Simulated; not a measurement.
# BSe (built on the sites of a database entry of GaS): phonons and vibrational spectra, part 2 of 3

Wanted: phonon frequencies of BSe (built on the sites of a database entry of GaS) and what follows from them.

DFT PBEsol, scalar-relativistic, plane waves, PAW.

So far. Step 4 (Relaxing to small forces for the phonons): The largest force component left is 0.37 meV/Å and the pressure is 0.000 GPa, within the tolerances set. The cell now holds 16.61 Å³/atom. The relaxed cell has a = 3.238, c = 21.951 Å (conventional setting).

The structure was built from a prototype and need not be the compound's stable phase.

## 5. Modes at Γ

The zone centre comes first: it holds the modes that light can see, as far as symmetry allows. The response to a homogeneous field gives the Born charges and the dielectric tensor, and its change with displacement the Raman tensors.

Contents of input.yaml:

```yaml
crystal:
  lattice:
    - [1.6192365128, 0.9348666365, 7.3170530115]
    - [-1.6192365128, 0.9348666365, 7.3170530115]
    - [0.0, -1.8697332731, 7.3170530115]
  atoms:
    - { symbol: B, position: [0.9617314201, 0.9617314201, 0.9617314201] }
    - { symbol: B, position: [0.0382685799, 0.0382685799, 0.0382685799] }
    - { symbol: Se, position: [0.2530146441, 0.2530146441, 0.2530146441] }
    - { symbol: Se, position: [0.7469853559, 0.7469853559, 0.7469853559] }
kpoints:
  mp_grid: { grid: [9, 9, 9] }
hamiltonian:
  xc: pbesol
scf:
  occupations: { method: fixed }
output:
  eigenvalues: true
phonons:
  method: dfpt
  dielectric: true
  rigid_motions: translations
  raman: true
```

Run with:

```console
$ dft run input.yaml --threads 8 --pin off --max-ram 14336MiB --backend cpu --events-out ev --progress --plain --runs-dir out
```

Numbers of over 12 decimals in the logs are rounded to 6 here.

Output:

```text
[...]
Crystal: 4 atoms, lattice volume = 66.458 Å³
Basis set: ecut = 420 eV, 1333 PW (Γ), exchange–correlation on 108×108×108 points (8 copies of the dense FFT grid, shifted against one another)
Bands: 23, of which v1, the nominal top of the filled ones, is band 19 counted from 1 (18 counted from 0)
Symmetry: 12 space group operations
k-points: 205 of 729 (irreducible under 2 space group operations, time reversal used)
[...]
SCF iter   1: F=—  HF=-11154.426277 eV  |F-HF|=—  |Δ(HF+E_count)|=         —  Δρ=4.91e-3  dr2=2.83e-2  ethr=1.77e-3  ⟨swp⟩=5.0  Hψ=18478  notcnv=0  defer=401
[...]
SCF iter   8: F=-11154.419345 eV  HF=-11154.419345 eV  |F-HF|=1.13e-10  |Δ(HF+E_count)|=   1.76e-9  Δρ=3.61e-7  dr2=3.57e-11  ethr=1.00e-12  ⟨swp⟩=8.5  Hψ=27248  notcnv=0
SCF 1 converged in 8 iterations: F = -11154.419345 eV  dr2 = 3.57e-11
[...]
NSCF: frozen V_eff on 10 k-points
DFPT response loops at Γ: preconditioner auto → Resta (q_TF=auto, 2.486 Å⁻¹)  ε∞=5.5 (no band partly filled); β = 1.00, the filter's whole step (`scf.mixing.beta` (0.50) is not read by the response loops at its default; to damp them type it under 1.00, their step now; it binds the ground state too); Broyden in place of MSR1
── the response to a field inside a basis, on 12×12×12 k-points: an SCF that follows is theirs, and a resumed run solves both again ──
Bands: 20, of which v1, the nominal top of the filled ones, is band 19 counted from 1 (18 counted from 0)
k-points: 182
[...]
Eigensolver: Dense (182 Hₖ)
SCF iter   1: F=—  HF=-11154.413901 eV  |F-HF|=—  |Δ(HF+E_count)|=         —  Δρ=1.21e-4  dr2=2.56e-6  ethr=1.00e-1
[...]
SCF iter   6: F=-11154.413904 eV  HF=-11154.413904 eV  |F-HF|=4.00e-11  |Δ(HF+E_count)|=   1.34e-9  Δρ=3.52e-7  dr2=5.24e-11  ethr=5.95e-12
SCF 1 converged in 6 iterations: F = -11154.413904 eV  dr2 = 5.24e-11
[...]
WARN: field response: ε∞ stands inside a basis, on 12×12×12 points; the force constants stand on the 9×9×9 k-mesh, whose period is 12.26 times the interband length at k = (0.4444, 0.4444, 0.4444), direct gap 3.326 eV, under 14: take them and everything formed from them as unconverged, and compare with a denser kpoints.mp_grid
SCF converged after 8 iterations
Free energy (F): -11154.419345 eV
[...]
Internal energy: -11154.419345 eV  (E = F + TS)
E sigma→0 (E₀):  -11154.419345 eV
Fermi energy:    8.072986 eV
[...]
--- Band table (eV; the first three rows and the last of 205) ---
  k-point 0: bands = [... 15 lower, 6.5339, 6.7662, 7.2736, 7.2736, 11.3980, 11.3980, 11.6613, 11.6725]
  k-point 1: bands = [... 15 lower, 5.9762, 6.0984, 6.9021, 6.9551, 10.8668, 11.8371, 12.1524, 12.8594]
  k-point 2: bands = [... 15 lower, 5.2404, 5.3037, 6.2607, 6.8046, 10.3397, 11.4709, 12.6433, 13.4481]
  k-point 204: bands = [... 15 lower, 5.9664, 6.0818, 6.9823, 7.9600, 11.0584, 11.8101, 12.1341, 12.8846]
--- Phonons (Γ-DFPT): 4 representative perturbations + reference, on 205 of 729 k-points (Σ response iterations 12) ---
  k mesh reduced under 2 symmetry operations, with k and −k counted as one. Each operation leaves every solved perturbation unchanged. A smaller set is not considered because the run solves the response to a homogeneous field
  ASR residual: 1.015e-4 → 0.000e0 eV/Å²; symmetrization residual: 3.027e-6 eV/Å²
  ASR residual per site (eV/Å²): 3.04e-5 3.04e-5 1.02e-4 1.02e-4
  Γ frequencies (cm⁻¹): 0.00 0.00 0.00 126.21 126.21 193.37 552.37 552.37 592.66 592.66 596.08 1033.25
  ε∞ (high-frequency dielectric tensor):
        8.377472     0.000000     0.000000
        0.000000     8.377472     0.000000
        0.000000     0.000000     4.409030
  ε⁰ (static dielectric tensor: ions relaxed, cell fixed):
        8.808643     0.000000     0.000000
        0.000000     8.808643     0.000000
        0.000000     0.000000     4.410204
  ε⁰ − ε∞ (ionic part):
        0.431170     0.000000     0.000000
        0.000000     0.431170     0.000000
        0.000000     0.000000     0.001174
  softest optical mode at Γ: 126.21 cm⁻¹; the repairs (sum rule, projections) moved no ω² at Γ by more than (1.30 cm⁻¹)²
  Born effective charges Z* (e; rows j = field, columns β = displacement):
    site 0:
         0.91908    0.00000    0.00000
         0.00000    0.91908    0.00000
         0.00000    0.00000    0.05175
    site 1:
         0.91908   -0.00000    0.00000
         0.00000    0.91908    0.00000
         0.00000    0.00000    0.05175
    site 2:
        -0.91908    0.00000   -0.00000
         0.00000   -0.91908   -0.00000
        -0.00000   -0.00000   -0.05175
    site 3:
        -0.91908   -0.00000   -0.00000
        -0.00000   -0.91908   -0.00000
        -0.00000   -0.00000   -0.05175
  Z* charge neutrality: 4.079e-3 e pre-enforcement
  solved inside a basis spanned on kpoints, on 12×12×12 k-points transformed towards the longest dipole: ε∞ is read to err by 3.2e-2, Z* by 1.8e-2 e (field_mesh: kpoints solves on kpoints); Z* is corrected for what the basis lacks
  Raman tensors (in the event stream and the table raman_tensors.tsv): an entry may err by 1.1e0 Å², one of the second-order susceptibility by 1.7e-19 pm/V (basis, points and sum rule); their sum over the sites missed zero by 3.553e-15 Å² ahead of its enforcement
  optical modes at Γ without the LO–TO term, one row a degenerate level:
      ω (cm⁻¹)  modes    IR ((D/Å)²/amu)  static Raman (Å⁴/amu)  depolarisation
        126.21      2             0.0000                 2.0465           0.750
        193.37      1             0.0000                64.3125           0.026
        552.37      2             8.1983                 0.0000               —
        592.66      2             0.0000              2041.1474           0.750
        596.08      1             0.0130                 0.0000               —
       1033.25      1             0.0000              1267.8003           0.081
  optical modes at Γ + LO–TO along q̂ = [1.0000, 0.0000, 0.0000]:
      ω (cm⁻¹)  modes    IR ((D/Å)²/amu)  static Raman (Å⁴/amu)  depolarisation
        126.21      2             0.0000                 2.0465           0.750
        193.37      1             0.0000                64.3125           0.026
        552.37      1             4.0991                 0.0000               —
        566.40      1             4.0991                 0.0000               —
        592.66      2             0.0000              2041.1474           0.750
        596.08      1             0.0130                 0.0000               —
       1033.25      1             0.0000              1267.8003           0.081
  optical modes at Γ + LO–TO along q̂ = [0.0000, 1.0000, 0.0000]:
      ω (cm⁻¹)  modes    IR ((D/Å)²/amu)  static Raman (Å⁴/amu)  depolarisation
        126.21      2             0.0000                 2.0465           0.750
        193.37      1             0.0000                64.3125           0.026
        552.37      1             4.0991                 0.0000               —
        566.40      1             4.0991                 0.0000               —
        592.66      2             0.0000              2041.1474           0.750
        596.08      1             0.0130                 0.0000               —
       1033.25      1             0.0000              1267.8003           0.081
  optical modes at Γ + LO–TO along q̂ = [0.0000, 0.0000, 1.0000]:
      ω (cm⁻¹)  modes    IR ((D/Å)²/amu)  static Raman (Å⁴/amu)  depolarisation
        126.21      2             0.0000                 2.0465           0.750
        193.37      1             0.0000                64.3125           0.026
        552.37      2             8.1983                 0.0000               —
        592.66      2             0.0000              2041.1474           0.750
        596.16      1             0.0130                 0.0000               —
       1033.25      1             0.0000              1267.8003           0.081
```

It took 4.2 min on 8 threads of INTEL XEON PLATINUM 8581C at 2.10GHz (Emerald Rapids), shared host; peak memory 3.3 GiB; 32 min of CPU time.

This step gave:

| Property | Result |
| --- | --- |
| sum-rule residual before enforcement | 1.02e-4 eV/Å² |
| miss of the charge sum rule | 0.004079 e |
| estimated error of the dielectric tensor | 0.03203 |
| estimated error of the Born charges | 0.01793 e |
| point group | -3m |
| highest optical mode at the zone centre (no LO-TO term) | 1033 cm⁻¹ |
| lowest optical zone-centre mode | 126.2 cm⁻¹ |
| mean high-frequency dielectric constant | 7.055 |
| largest Born charge (third of the trace) | 0.63 e |
| mean static dielectric constant | 7.342 |
| top of the zone-centre spectrum with the field | 1033 cm⁻¹ |

Without the LO-TO term. Patterns of degenerate modes are one choice out of their space. The modes at Γ (shares of kinetic energy by element, %):

```csv
mode,frequency (cm⁻¹),symmetry,B %,Se %
1,0.0,acoustic,12,88
2,0.0,acoustic,12,88
3,0.0,acoustic,12,88
4,126.2,Eg,6,94
5,126.2,Eg,6,94
6,193.4,A1g,1,99
7,552.4,Eu,88,12
8,552.4,Eu,88,12
9,592.7,Eg,94,6
10,592.7,Eg,94,6
11,596.1,A2u,88,12
12,1033.2,A1g,99,1
```

Displacements in mode 5 (126.2 cm⁻¹), the largest set to 1:
```
B1   0.11  0.71  0.00
B2  -0.11 -0.71  0.00
Se3  0.16  1.00  0.00
Se4 -0.16 -1.00  0.00
```

Displacements in mode 8 (552.4 cm⁻¹), the largest set to 1:
```
B1   0.03  1.00  0.00
B2   0.03  1.00  0.00
Se3  0.00 -0.14  0.00
Se4  0.00 -0.14  0.00
```

Optical modes at the zone centre, without and with the macroscopic field of the longitudinal modes; each column is sorted by frequency, so a row need not hold one and the same mode. Modes with and without the field, by row:

```csv
rank among optical modes,no field (cm⁻¹),"q along (1, 0, 0) (cm⁻¹)","q along (0, 0, 1) (cm⁻¹)"
1,126.2,126.2,126.2
2,126.2,126.2,126.2
3,193.4,193.4,193.4
4,552.4,552.4,552.4
5,552.4,566.4,552.4
6,592.7,592.7,592.7
7,592.7,592.7,592.7
8,596.1,596.1,596.2
9,1033,1033,1033
```

Born charge (rows field, columns displacement) (e), principal values of the symmetric part by kind of site:

```csv
atom,atoms with these values,low,middle,high,mean
B1,2,0.0518,0.9191,0.9191,0.6300
Se3,2,-0.9191,-0.9191,-0.0518,-0.6300
```

In full for Se3:

```
-0.9191  0.0000  0.0000
 0.0000 -0.9191  0.0000
 0.0000  0.0000 -0.0518
```

High-frequency dielectric tensor:

```
8.38 0.00 0.00
0.00 8.38 0.00
0.00 0.00 4.41
```

Static dielectric tensor (ions relaxed, fixed cell):

```
8.81 0.00 0.00
0.00 8.81 0.00
0.00 0.00 4.41
```

Transverse modes. Infrared lines, with heights relative to the strongest:

```csv
position (cm⁻¹),label,relative intensity
126,Eg,0.0
193,A1g,0.0
552,Eu,100
593,Eg,0.0
596,A2u,0.2
1033,A1g,0.0
```

Activity x (w_L - w)^4 (n + 1)/w, 532 nm, 300 K; modes without the macroscopic field alone. Raman lines, with heights relative to the strongest:

```csv
position (cm⁻¹),label,relative intensity
126,Eg,1.1
193,A1g,16
552,Eu,0.0
593,Eg,100
596,A2u,0.0
1033,A1g,31
```

Before it was imposed, the acoustic sum rule was missed by 1.0e-4 eV/Å² and the charge sum rule by 0.0041 e. Small misses are needed for a sound result but don't prove that mesh and cutoff are converged. The lowest optical mode is real, 126 cm⁻¹.

The log warns of the k mesh: “the force constants stand on the 9×9×9 k-mesh, whose period is 12.26 times the interband length at k = (0.4444, 0.4444, 0.4444), direct gap 3.326 eV, under 14: take them and everything formed from them as unconverged”.

(Continued in part 3 of 3.)

[Logs are printed without paths, hosts, clocks, repeated set-up lines and the standing remarks that a program may print on its own settings, such as how far it seeks lower states.]

[Hosts, paths, dates, database ids (printed as entryN), source tags and the programs' standing remarks are cut or masked in the printed files.]
